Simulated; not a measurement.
# B on Rh(111), ontop start, 2x2 cell: photoemission fingerprints, part 2 of 3

What would XPS and UPS show for B on Rh(111), ontop start, 2x2 cell?

DFT, PBE, plane-wave PAW, scalar-relativistic; PAW set soft_1 (the session's first sound run).

So far, work function, upper face (eV): step 2 (the clean face) 5.14; step 3 (relaxation) 5.42.

### 4. Layer-resolved bands, DOS and potential (continued)

A(k,E), bottom over k along the path and E. Zero: Fermi level.

Values in eV⁻¹, 12 rows by 16 columns, each cell a mean:
```
0.3 1.0 1.0 0.7 0.3 0.6 1.3 0.9 0.8 0.9 1.0 2.5 2.4 1.6 0.7 0.2
1.9 1.0 1.0 2.1 1.3 1.4 2.0 1.6 1.2 1.1 2.4 2.3 1.8 2.1 2.0 2.0
1.2 1.6 1.4 1.5 1.9 2.1 2.2 2.3 1.6 2.0 2.1 1.1 0.8 1.2 1.2 1.1
1.0 0.9 1.0 1.5 2.4 1.4 0.8 0.9 2.2 2.3 1.6 1.0 1.0 0.9 1.5 1.0
2.5 2.3 2.1 1.5 1.9 2.7 2.5 2.6 2.9 2.3 1.2 0.8 0.7 1.0 1.2 2.3
1.4 1.3 1.5 2.3 2.1 3.0 3.7 3.5 2.2 1.4 1.7 1.4 1.4 1.3 1.4 1.4
1.7 1.9 1.7 1.5 1.6 0.8 0.2 0.3 1.2 1.2 0.6 0.5 0.5 0.6 1.2 1.6
1.8 1.5 1.8 1.9 1.0 0.1 0.1 0.1 0.4 1.3 1.3 1.1 0.8 1.4 1.7 2.0
0.4 0.8 0.8 0.6 0.9 1.2 0.6 0.9 1.3 1.0 1.4 1.4 1.6 1.4 1.1 0.4
0.0 0.0 0.0 0.1 0.4 0.5 1.1 0.8 0.3 0.5 0.4 0.9 1.1 0.7 0.1 0.0
0.0 0.0 0.0 0.0 0.1 0.5 0.1 0.3 0.4 0.0 0.0 0.0 0.0 0.0 0.0 0.0
0.0 0.0 0.0 0.0 0.0 0.1 0.5 0.3 0.0 0.0 0.0 0.0 0.0 0.0 0.0 0.0
```
Columns: k along the path (Å⁻¹) from 0 to 3.66; rows upwards: E (eV) from -7.7 to 1.08.

Peaks of A(k,E) at the labelled points: for each region the eleven nearest the zero at most, each over 6 % of that point's highest, less those above the energy where the solved bands run out; weight and spread sum the levels within three half widths or 0.3 eV, so near peaks share levels. Peaks of the spectral function, the first 40 of 128 rows:

| point | weight on | E (eV) | A (1/eV) | weight near the peak | rms spread of levels (eV) |
| --- | --- | --- | --- | --- | --- |
| K | total | -3.08 | 10.16 | 2.706 | 0.119 |
| K | total | -2.94 | 4.901 | 3.251 | 0.141 |
| K | total | -2.86 | 4.867 | 3.242 | 0.14 |
| K | total | -2.76 | 5.961 | 1.676 | 0.09 |
| K | total | -2.3 | 13.32 | 2.496 | 0.049 |
| K | total | -1.32 | 10.04 | 2.842 | 0.154 |
| K | total | -1.04 | 7.597 | 2.664 | 0.141 |
| K | total | -0.42 | 2.992 | 1.144 | 0.093 |
| K | total | -0.26 | 4.87 | 1.165 | 0.097 |
| K | total | 0.1 | 8.935 | 3.013 | 0.091 |
| K | total | 0.2 | 8.94 | 2.973 | 0.082 |
| K | top | -2.9 | 2.291 | 1.629 | 0.138 |
| K | top | -2.78 | 2.672 | 1.222 | 0.143 |
| K | top | -2.24 | 2.181 | 0.44 | 0.088 |
| K | top | -1.52 | 0.643 | 0.43 | 0.125 |
| K | top | -1.32 | 2.04 | 0.489 | 0.143 |
| K | top | -1.06 | 0.739 | 0.413 | 0.123 |
| K | top | -0.42 | 1.535 | 0.55 | 0.095 |
| K | top | -0.26 | 2.051 | 0.557 | 0.098 |
| K | top | 0.1 | 1.449 | 0.433 | 0.115 |
| K | top | 0.22 | 0.972 | 0.414 | 0.095 |
| K | middle | -3.7 | 1.546 | 0.926 | 0.132 |
| K | middle | -3.6 | 2.644 | 0.935 | 0.139 |
| K | middle | -3.08 | 1.607 | 0.481 | 0.124 |
| K | middle | -2.96 | 1.088 | 0.639 | 0.141 |
| K | middle | -2.86 | 1.157 | 0.638 | 0.141 |
| K | middle | -2.76 | 1.423 | 0.414 | 0.098 |
| K | middle | -1.32 | 4.964 | 0.985 | 0.112 |
| K | middle | -1.04 | 0.966 | 0.9 | 0.099 |
| K | middle | -0.42 | 0.709 | 0.239 | 0.101 |
| K | middle | -0.26 | 0.941 | 0.241 | 0.106 |
| K | middle | 0.2 | 3.28 | 1.026 | 0.078 |
| K | bottom | -3.1 | 3.025 | 0.756 | 0.098 |
| K | bottom | -2.96 | 1.752 | 0.983 | 0.14 |
| K | bottom | -2.86 | 1.68 | 0.982 | 0.14 |
| K | bottom | -2.76 | 1.875 | 0.536 | 0.086 |
| K | bottom | -2.3 | 11.77 | 1.986 | 0.017 |
| K | bottom | -1.32 | 3.037 | 1.367 | 0.138 |
| K | bottom | -1.04 | 5.913 | 1.35 | 0.134 |
| K | bottom | -0.42 | 0.747 | 0.355 | 0.078 |

The DOS has structure finer than the step of the table below, so its rows give means over 0.5 eV, whole bins alone (the curve runs from -10.1 to 1.88 eV). Peaks (eV: height): total -2.73: 39.3, -1.52: 29.6, -0.62: 27.9, 0.38: 30.5; Rh 4d -2.73: 36.6, -1.52: 27.1, -0.62: 26.0, 0.38: 29.1; Rh 5s -5.22: 4.03, -2.02: 1.75; Rh 5p* -4.12: 0.394, -2.12: 0.597, 1.77: 0.769; B 2p -4.53: 0.311, -3.23: 0.532, -1.73: 0.417, -0.03: 0.303.

* holds the states left over by the projection beside any projected weight of its own. DOS against E, zero at the Fermi level; means over each step; values in states/eV/cell:

| E (eV) | total | Rh 4d | Rh 5s | Rh 5p* | B 2p | B 2s |
| --- | --- | --- | --- | --- | --- | --- |
| -9.0 | 0 | 0 | 0 | 0 | 0 | 0 |
| -8.5 | 0.133 | 0.0404 | 0.0506 | 0.00108 | 0.00638 | 0.0343 |
| -8.0 | 1.42 | 0.445 | 0.465 | 0.0187 | 0.0697 | 0.424 |
| -7.5 | 2.40 | 0.754 | 0.597 | 0.0493 | 0.117 | 0.888 |
| -7.0 | 0.886 | 0.0936 | 0.714 | 0.0138 | 0.00585 | 0.0580 |
| -6.5 | 1.14 | 0.102 | 0.985 | 0.0241 | 0.00192 | 0.0248 |
| -6.0 | 3.65 | 1.81 | 1.74 | 0.0543 | 0.0157 | 0.0227 |
| -5.5 | 17.4 | 13.5 | 3.63 | 0.168 | 0.150 | 0.0384 |
| -5.0 | 25.5 | 21.4 | 3.51 | 0.274 | 0.248 | 0.0627 |
| -4.5 | 22.9 | 20.3 | 1.87 | 0.316 | 0.302 | 0.154 |
| -4.0 | 22.2 | 20.4 | 1.04 | 0.362 | 0.258 | 0.142 |
| -3.5 | 20.3 | 18.5 | 0.968 | 0.301 | 0.417 | 0.0475 |
| -3.0 | 29.5 | 27.2 | 1.30 | 0.460 | 0.477 | 0.0929 |
| -2.5 | 33.8 | 31.4 | 1.41 | 0.547 | 0.346 | 0.111 |
| -2.0 | 24.9 | 22.3 | 1.59 | 0.539 | 0.385 | 0.119 |
| -1.5 | 26.7 | 24.4 | 1.29 | 0.481 | 0.382 | 0.101 |
| -1.0 | 23.6 | 21.8 | 1.01 | 0.394 | 0.258 | 0.0699 |
| -0.5 | 25.3 | 23.5 | 1.09 | 0.384 | 0.222 | 0.0598 |
| 0.0 | 27.5 | 25.7 | 1.07 | 0.334 | 0.277 | 0.0878 |
| 0.5 | 26.2 | 24.6 | 1.03 | 0.231 | 0.201 | 0.111 |
| 1.0 | 8.30 | 6.18 | 1.38 | 0.287 | 0.309 | 0.141 |
| 1.5 | 4.98 | 2.36 | 1.62 | 0.511 | 0.407 | 0.0857 |

Sums over each group's atoms; a table of it gives point samples, which can step over narrow peaks. DOS of the group against E, zero at the Fermi level; 7 of 10 lines; values in states/eV:

| E (eV) | layer 3: Rh 4d | other layers: Rh 4d | layer 2: Rh 4d | layer 1: Rh 4d | other layers: Rh 5s | layer 2: Rh 5s | layer 3: Rh 5s |
| --- | --- | --- | --- | --- | --- | --- | --- |
| -9 | 0 | 0 | 0 | 0 | 0 | 0 | 0 |
| -8 | 6.1e-4 | 1.0e-4 | 0.0163 | 0.433 | 0.00139 | 0.0737 | 0.0134 |
| -7 | 0.00444 | 0.00163 | 0.00841 | 0.0624 | 0.0892 | 0.268 | 0.380 |
| -6 | 0.544 | 0.0934 | 0.591 | 0.209 | 0.180 | 0.713 | 0.670 |
| -5 | 7.50 | 2.66 | 7.42 | 4.08 | 0.972 | 0.833 | 0.966 |
| -4 | 5.03 | 5.44 | 5.02 | 5.12 | 0.300 | 0.207 | 0.238 |
| -3 | 6.83 | 6.00 | 7.06 | 6.95 | 0.232 | 0.346 | 0.326 |
| -2 | 3.99 | 7.64 | 3.84 | 6.27 | 0.649 | 0.245 | 0.278 |
| -1 | 4.65 | 6.86 | 4.85 | 5.07 | 0.442 | 0.141 | 0.135 |
| 0 | 6.54 | 7.37 | 5.97 | 5.94 | 0.445 | 0.195 | 0.169 |
| 1 | 1.00 | 1.80 | 1.11 | 1.34 | 0.518 | 0.278 | 0.286 |

This run's widths, added to any smearing of the DOS itself: Gaussian 0.3 eV, Lorentzian 0.1 eV plus 0.08 an eV of depth. The intensity by binding energy, zero at the Fermi level; values in % of the maximum within 13 eV:

| binding energy (eV) | 21.2 eV | 40.8 eV | 1486.7 eV | 2984.3 eV | 9251.7 eV |
| --- | --- | --- | --- | --- | --- |
| -1.0 | 2.19 | 2.18 | 2.19 | 2.21 | 2.29 |
| -0.5 | 4.31 | 4.28 | 4.33 | 4.35 | 4.44 |
| 0.0 | 42.9 | 42.6 | 43.2 | 43.2 | 43.2 |
| 0.5 | 78.1 | 78.0 | 78.8 | 78.9 | 78.8 |
| 1.0 | 74.6 | 73.4 | 75.3 | 75.5 | 75.7 |
| 1.5 | 81.5 | 81.5 | 81.4 | 81.5 | 82.6 |
| 2.0 | 78.5 | 78.0 | 78.8 | 79.3 | 82.3 |
| 2.5 | 96.4 | 95.6 | 96.8 | 96.9 | 97.3 |
| 3.0 | 87.6 | 88.1 | 86.9 | 86.9 | 87.3 |
| 3.5 | 67.4 | 67.8 | 66.7 | 66.8 | 67.9 |
| 4.0 | 66.2 | 66.2 | 66.1 | 66.4 | 68.7 |
| 4.5 | 64.9 | 64.8 | 65.2 | 66.0 | 72.9 |
| 5.0 | 60.3 | 59.8 | 61.3 | 62.9 | 76.2 |
| 5.5 | 40.0 | 39.6 | 41.2 | 43.0 | 58.0 |
| 6.0 | 15.7 | 15.5 | 16.5 | 17.8 | 28.4 |
| 6.5 | 6.48 | 6.50 | 6.89 | 7.76 | 14.7 |
| 7.0 | 4.55 | 4.65 | 4.48 | 5.09 | 10.1 |
| 7.5 | 4.99 | 5.22 | 4.21 | 4.64 | 8.50 |
| 8.0 | 3.77 | 3.96 | 3.15 | 3.45 | 6.21 |
| 8.5 | 2.05 | 2.13 | 1.82 | 1.97 | 3.29 |
| 9.0 | 1.24 | 1.27 | 1.17 | 1.24 | 1.85 |
| 9.5 | 0.903 | 0.916 | 0.868 | 0.912 | 1.28 |
| 10.0 | 0.711 | 0.718 | 0.692 | 0.722 | 0.981 |

Maxima picked by a test of local sharpness, so broad peaks and shoulders can be missing; peaks within 0.45 eV of a curve's cut are left out. Valence peaks, by row:

| photon energy (eV) | binding energy (eV) | height (% of the maximum within 13 eV) | main shell | its share (%) |
| --- | --- | --- | --- | --- |
| 21.2 | 7.5 | 5.009 | Rh 4d | 76.29 |
| 21.2 | 4.1 | 66.44 | Rh 4d | 97.95 |
| 21.2 | 2.65 | 100 | Rh 4d | 98.27 |
| 21.2 | 1.55 | 82.02 | Rh 4d | 97.93 |
| 21.2 | 0.65 | 80.4 | Rh 4d | 98.61 |
| 40.8 | 7.5 | 5.24 | Rh 4d | 85.25 |
| 40.8 | 4.15 | 66.49 | Rh 4d | 99.2 |
| 40.8 | 2.7 | 100 | Rh 4d | 99.39 |
| 40.8 | 1.55 | 82.11 | Rh 4d | 99.28 |
| 40.8 | 0.65 | 79.62 | Rh 4d | 99.51 |
| 1487 | 4.15 | 66.39 | Rh 4d | 98.44 |
| 1487 | 2.65 | 100 | Rh 4d | 98.94 |
| 1487 | 1.55 | 81.89 | Rh 4d | 98.8 |
| 1487 | 0.65 | 81.27 | Rh 4d | 98.98 |
| 2984 | 4.15 | 66.78 | Rh 4d | 96.5 |
| 2984 | 2.65 | 100 | Rh 4d | 97.61 |
| 2984 | 1.55 | 82.07 | Rh 4d | 97.29 |
| 2984 | 0.65 | 81.45 | Rh 4d | 97.69 |
| 9252 | 4.9 | 76.81 | Rh 4d | 70.52 |
| 9252 | 2.65 | 100 | Rh 4d | 87.54 |
| 9252 | 1.6 | 83.34 | Rh 4d | 85.7 |
| 9252 | 0.65 | 81.47 | Rh 4d | 87.83 |

The planar mean, electrostatic potential oscillates, so the rows of the table below give means over windows of 1 Å about each position, cut where the curve ends. Its maxima inside the range that stand out by 2 % of the span (Å: eV): 8.5: -0.439, 10.8: -0.958, 13.0: -0.469. Its minima: 7.5: -23.7, 9.7: -24.0, 11.9: -23.8, 14.2: -23.8.

From the Fermi level. Table of planar mean, electrostatic potential by z; means over each step:

| z (Å) | planar mean, electrostatic potential (eV) |
| --- | --- |
| 0 | 5.20 |
| 1 | 5.15 |
| 2 | 5.14 |
| 3 | 5.14 |
| 4 | 5.14 |
| 5 | 5.03 |
| 6 | 3.58 |
| 7 | -12.8 |
| 8 | -13.1 |
| 9 | -8.73 |
| 10 | -17.7 |
| 11 | -5.94 |
| 12 | -19.9 |
| 13 | -4.05 |
| 14 | -19.7 |
| 15 | -5.55 |
| 16 | 3.85 |
| 17 | 5.32 |
| 18 | 5.41 |
| 19 | 5.42 |
| 20 | 5.42 |
| 21 | 5.42 |
| 22 | 5.40 |
| 23 | 5.30 |

Shapes are the site's partial DOS without matrix elements, which overweights lines from ligand s bands. Table of intensity by emission energy less the core level's binding energy, zero at the Fermi level; read off at these points; values in % of the unpolarised maximum:

| emission energy less the core level's binding energy (eV) | B K | B K, E along x | B K, E along y | B K, E along z | Rh L-beta2 |
| --- | --- | --- | --- | --- | --- |
| -10.00 | 1.10 | 0.667 | 0.667 | 1.95 | 6.15 |
| -9.50 | 1.63 | 0.811 | 0.812 | 3.27 | 7.30 |
| -9.00 | 2.98 | 1.02 | 1.02 | 6.89 | 8.82 |
| -8.50 | 6.65 | 1.38 | 1.38 | 17.2 | 10.8 |
| -8.00 | 12.7 | 1.96 | 1.96 | 34.0 | 13.6 |
| -7.62 | 14.9 | 2.50 | 2.50 | 39.7 | 16.3 |
| -7.50 | 14.6 | 2.69 | 2.69 | 38.3 | 17.3 |
| -7.00 | 10.0 | 3.89 | 3.89 | 22.3 | 22.6 |
| -6.50 | 8.49 | 7.55 | 7.57 | 10.4 | 30.4 |
| -6.00 | 15.9 | 19.4 | 19.4 | 8.77 | 41.1 |
| -5.50 | 33.5 | 43.1 | 43.3 | 14.1 | 53.8 |
| -5.00 | 52.1 | 64.1 | 64.4 | 27.8 | 66.2 |
| -4.50 | 63.5 | 73.0 | 73.2 | 44.4 | 76.5 |
| -4.00 | 71.4 | 84.7 | 84.6 | 44.7 | 84.7 |
| -3.50 | 89.5 | 115 | 114 | 39.7 | 91.7 |
| -3.12 | 99.7 | 126 | 126 | 46.6 | 96.2 |
| -3.00 | 99.8 | 125 | 124 | 50.3 | 97.4 |
| -2.50 | 92.0 | 104 | 104 | 67.9 | 99.9 |
| -2.00 | 90.4 | 91.1 | 91.3 | 88.8 | 98.5 |
| -1.72 | 89.9 | 87.7 | 87.9 | 94.1 | 96.3 |
| -1.50 | 86.1 | 83.1 | 83.1 | 92.1 | 93.9 |
| -1.00 | 69.5 | 64.3 | 64.2 | 79.7 | 86.1 |
| -0.50 | 55.7 | 49.5 | 49.4 | 65.9 | 74.1 |
| 0.00 | 33.1 | 29.4 | 29.5 | 34.2 | 58.1 |
| 0.50 | 8.08 | 7.17 | 7.19 | 7.47 | 42.0 |
| 1.00 | 2.05 | 2.04 | 2.04 | 1.87 | 29.4 |

Sums over each group's atoms; left-over states aren't shared out by site. Site centres, by row:

| group | element | shell | occupied states | centre of occupied part (eV) | centre up to the window's top (eV) |
| --- | --- | --- | --- | --- | --- |
| adsorbate | B | 2s | 1.244 | -5.648 | -4.671 |
| adsorbate | B | 2p | 1.899 | -3.047 | -1.982 |
| layer 1 | Rh | 5s | 2.87 | -4.026 | -3.211 |
| layer 1 | Rh | 4d | 32.49 | -2.702 | -2.262 |
| layer 2 | Rh | 5s | 2.993 | -4.581 | -3.696 |
| layer 2 | Rh | 4d | 32.36 | -2.984 | -2.419 |
| layer 3 | Rh | 5s | 2.983 | -4.61 | -3.66 |
| layer 3 | Rh | 4d | 32.32 | -3.009 | -2.432 |
| other layers | Rh | 5s | 3.058 | -3.292 | -2.278 |
| other layers | Rh | 4d | 32.59 | -2.338 | -1.886 |

Recipe: projected DOS times atomic cross section and asymmetry factor (unpolarised light, 90° from the beam), occupied states only, Fermi edge at 300 K, a Lorentzian width of 0.1 eV growing by 0.08 eV per eV of binding energy, and a resolution of 0.3 eV. Each atom is damped by exp[−depth/(λ cos θ)], θ = 0° from the normal, λ from the universal curve. Curves are cut 10 eV under the photon energy, above any shell that the free atom's threshold puts out of reach, or at the lower edge of the window: 10.2 eV at 21.2 eV, 10.2 eV at 40.8 eV, 10.2 eV at 1486.7 eV, 10.2 eV at 2984.3 eV and 10.2 eV at 9251.7 eV. A star in tables and legends marks shells that hold the states left over by the projection (1.1 % of the filled ones), a stand-in for orbitals that the files don't project on. Matrix elements of the solid and inelastic losses aren't modelled, nor non-dipole terms, which matter above 3 keV.

How the area divides among the shells (%):

| shell | 21.2 eV | 40.8 eV | 1486.7 eV | 2984.3 eV | 9251.7 eV |
| --- | --- | --- | --- | --- | --- |
| B 2p | 1.6 | 0.4 | 0.0 | 0.0 | 0.0 |
| Rh 5s | 0.1 | 0.1 | 1.7 | 4.0 | 20.2 |
| Rh 4d | 97.7 | 99.0 | 98.1 | 95.7 | 79.1 |

Regions along c: top from 13.3 to 19.2 Å, middle from 10.3 to 13.3 Å, bottom from 3.5 to 10.3 Å.

The largest force component on a free atom is 0.053 eV/Å, a little over the usual target of 0.03 eV/Å. At the Fermi level the DOS is 28.12 states/eV a cell, and on the broadened curves Rh 4d holds 93 % of the total there.

### 5. With spin–orbit coupling

This step: DFT, PBE, plane-wave PAW, with spin-orbit coupling; PAW set soft_1.

Spin–orbit coupling splits and shifts levels of heavy atoms, so the bands are solved again with spinors.

Input file input.yaml:

```yaml
crystal:
  lattice:
    - [5.4164379439, 0.0, 0.0]
    - [2.7082189719, 4.6907728574, 0.0]
    - [0.0, 0.0, 23.583754593]
  atoms:
    - { symbol: B, position: [0.3321996881, -0.1635214961, 0.6462372715] }
    - { symbol: Rh, position: [-0.0145517395, 0.0087582183, 0.5991850687] }
    - { symbol: Rh, position: [0.5061400645, 0.0086843583, 0.598939089] }
    - { symbol: Rh, position: [-0.0003124229, 0.5016409666, 0.5957207546] }
    - { symbol: Rh, position: [0.5056660636, 0.4891185549, 0.5990734354] }
    - { symbol: Rh, position: [0.8345989356, 0.3357992428, 0.5040402815] }
    - { symbol: Rh, position: [0.3297457736, 0.3357855594, 0.5039725694] }
    - { symbol: Rh, position: [0.8346415567, 0.8307641728, 0.5039266822] }
    - { symbol: Rh, position: [0.332771616, 0.8344646153, 0.5043836311] }
    - { symbol: Rh, position: [0.166666667, 0.166666667, 0.411777162] }
    - { symbol: Rh, position: [0.666666667, 0.166666667, 0.411777162] }
    - { symbol: Rh, position: [0.166666667, 0.666666667, 0.411777162] }
    - { symbol: Rh, position: [0.666666667, 0.666666667, 0.411777162] }
    - { symbol: Rh, position: [0.0, 0.0, 0.318015521] }
    - { symbol: Rh, position: [0.5, 0.0, 0.318015521] }
    - { symbol: Rh, position: [0.0, 0.5, 0.318015521] }
    - { symbol: Rh, position: [0.5, 0.5, 0.318015521] }
kpoints:
  mp_grid: { grid: [12, 12, 1] }
  band_path:
    path:
      - [0.6666666666667, 0.3333333333333, 0.0]
      - [0.0, 0.0, 0.0]
      - [0.5, 0.0, 0.0]
      - [0.6666666666667, 0.3333333333333, 0.0]
    npoints: 20
scf:
  occupations: { method: fermi_dirac, width: 0.05 }
  n_extra_bands: 32
hamiltonian:
  xc: pbe
  pseudopotentials: { kind: paw_fr, paw: { folder: soft_1 } }
output:
  forces: true
  write_potential: true
  volumetric_format: []
  fatbands: true
efield:
  axis: 3
  dipole_correction: true
magnetization:
  noncollinear: true
  spin_orbit: true
```

On the command line:

```
dft run input.yaml --threads 8 --pin off --max-ram 40960MiB --backend cuda --events-out ev --progress --plain --runs-dir out
```

Run time: 32 s. Hardware: 1 × NVIDIA GB200 with 8 threads of Arm Neoverse V2, shared host; peak memory 12 GiB; 3.5 min of CPU time.

Numbers from this step:

```
free energy               : -102625.5481 eV
energy at zero smearing   : -102625.4334 eV
smearing term TS          : 0.2294 eV
Fermi energy              : 5.064 eV
work function, upper face : 5.416 eV
```

Electronic bands along the path, in eV, zero at the Fermi level; # counts the bands kept:

| point | #107 | #108 | #109 | #110 | #111 | #112 | #113 | #114 |
| --- | --- | --- | --- | --- | --- | --- | --- | --- |
| K | -0.17 | -0.16 | -0.10 | -0.05 | -0.02 | 0.03 | 0.09 | 0.09 |
| halfway | 0.07 | 0.09 | 0.14 | 0.15 | 0.17 | 0.20 | 0.23 | 0.24 |
| Γ | 0.55 | 0.55 | 0.55 | 0.55 | 0.67 | 0.67 | 0.68 | 0.68 |
| halfway | 0.04 | 0.05 | 0.12 | 0.12 | 0.15 | 0.15 | 0.26 | 0.27 |
| M | -0.50 | -0.50 | -0.19 | -0.19 | -0.06 | -0.06 | 0.02 | 0.02 |
| halfway | -0.27 | -0.26 | -0.19 | -0.18 | -0.14 | -0.13 | -0.07 | -0.06 |
| K | -0.17 | -0.16 | -0.10 | -0.05 | -0.02 | 0.03 | 0.09 | 0.09 |

Of the projections kept (adsorbate, layer 1, layer 2, layer 3, remaining atoms, not projected), the largest for each band there; the rest of the weight can lie on other orbitals:

| point | #107 | #108 | #109 | #110 | #111 | #112 | #113 | #114 |
| --- | --- | --- | --- | --- | --- | --- | --- | --- |
| K | layer 2 0.32 | remaining atoms 0.39 | layer 2 0.49 | layer 2 0.43 | layer 2 0.40 | layer 2 0.40 | remaining atoms 0.49 | remaining atoms 0.47 |
| Γ | layer 3 0.49 | layer 3 0.49 | layer 2 0.49 | layer 2 0.49 | layer 2 0.27 | layer 2 0.27 | layer 3 0.39 | layer 3 0.39 |
| M | remaining atoms 0.44 | remaining atoms 0.44 | remaining atoms 0.36 | remaining atoms 0.36 | remaining atoms 0.34 | remaining atoms 0.34 | remaining atoms 0.28 | remaining atoms 0.28 |
| K | layer 2 0.32 | remaining atoms 0.39 | layer 2 0.49 | layer 2 0.43 | layer 2 0.40 | layer 2 0.40 | remaining atoms 0.49 | remaining atoms 0.47 |

Side by side:

| quantity | this run | base run | difference |
| --- | --- | --- | --- |
| work function, upper face (eV) | 5.4162 | 5.417 | -8.0e-4 |
| work function, lower face (eV) | 5.1426 | 5.1434 | -8.0e-4 |

Of the bands kept, 26 cross the Fermi level on this path (spinor bands, one electron each).

### 6. Spin texture

With spinors each state has a spin direction, which spin-resolved photoemission measures; a small grid round the zone centre shows its winding.

Edit input.yaml of step 5 so:

```diff
@@ -27,7 +27,12 @@
     path:
-      - [0.6666666666667, 0.3333333333333, 0.0]
-      - [0.0, 0.0, 0.0]
-      - [0.5, 0.0, 0.0]
-      - [0.6666666666667, 0.3333333333333, 0.0]
-    npoints: 20
+      - [-0.1293079, -0.1766379, 0.0]
+      - [-0.0969809, -0.1604744, 0.0]
+      - [-0.064654, -0.1443109, 0.0]
+      - [-0.032327, -0.1281474, 0.0]
+      - [0.0, -0.111984, 0.0]
+      - [0.032327, -0.0958205, 0.0]
+      # [... 73 more points ...]
+      - [0.0969809, 0.1604744, 0.0]
+      - [0.1293079, 0.1766379, 0.0]
+    npoints: 1
 scf:
```

Wall time 41 s (1 × NVIDIA GB200 with 8 threads); peak memory 15 GiB; 4.1 min of CPU time.

Band 249 along the map's middle row and column:

| kx (1/Å) | ky (1/Å) | E (eV) | <σx> | <σy> | <σz> |
| --- | --- | --- | --- | --- | --- |
| 0.00 | -0.15 | -0.42 | -0.96 | 0.01 | -0.02 |
| 0.00 | -0.11 | -0.36 | -0.96 | 0.02 | -0.06 |
| 0.00 | -0.07 | -0.33 | -0.89 | 0.07 | -0.28 |
| 0.00 | -0.04 | -0.31 | 0.52 | -0.02 | -0.46 |
| -0.15 | 0.00 | -0.41 | -0.02 | 0.95 | -0.10 |
| -0.11 | 0.00 | -0.36 | -0.01 | 0.90 | -0.32 |
| -0.07 | 0.00 | -0.33 | 0.07 | -0.20 | -0.40 |
| -0.04 | 0.00 | -0.31 | 0.10 | -0.67 | 0.36 |
| 0.00 | 0.00 | -0.30 | -0.14 | -0.46 | 0.57 |
| 0.04 | 0.00 | -0.31 | -0.10 | 0.67 | -0.36 |
| 0.07 | 0.00 | -0.33 | -0.07 | 0.20 | 0.40 |
| 0.11 | 0.00 | -0.36 | 0.01 | -0.90 | 0.32 |
| 0.15 | 0.00 | -0.41 | 0.02 | -0.95 | 0.10 |
| 0.00 | 0.04 | -0.31 | -0.52 | 0.02 | 0.46 |
| 0.00 | 0.07 | -0.33 | 0.89 | -0.07 | 0.28 |
| 0.00 | 0.11 | -0.36 | 0.96 | -0.02 | 0.06 |
| 0.00 | 0.15 | -0.42 | 0.96 | -0.01 | 0.02 |

Over the map, band 249 has a mean tangential spin of -0.73, a mean radial spin of -0.01 and a mean |σz| of 0.14, a Rashba-like winding. Bands are counted by energy, so a crossing mixes characters, and in degenerate pairs only the sum is defined.

(Part 2 of 3 ends here.)

[Logs are printed without paths, hosts, clocks, repeated set-up lines and the standing remarks that a program may print on its own settings, such as how far it seeks lower states.]

[Hosts, paths, dates, database ids (printed as entryN), source tags and the programs' standing remarks are cut or masked in the printed files.]

[Maps of the electrostatic potential energy from the program leave out the sawtooth potential of an applied field or a dipole correction, so their vacuum need not be flat; work functions include it.]
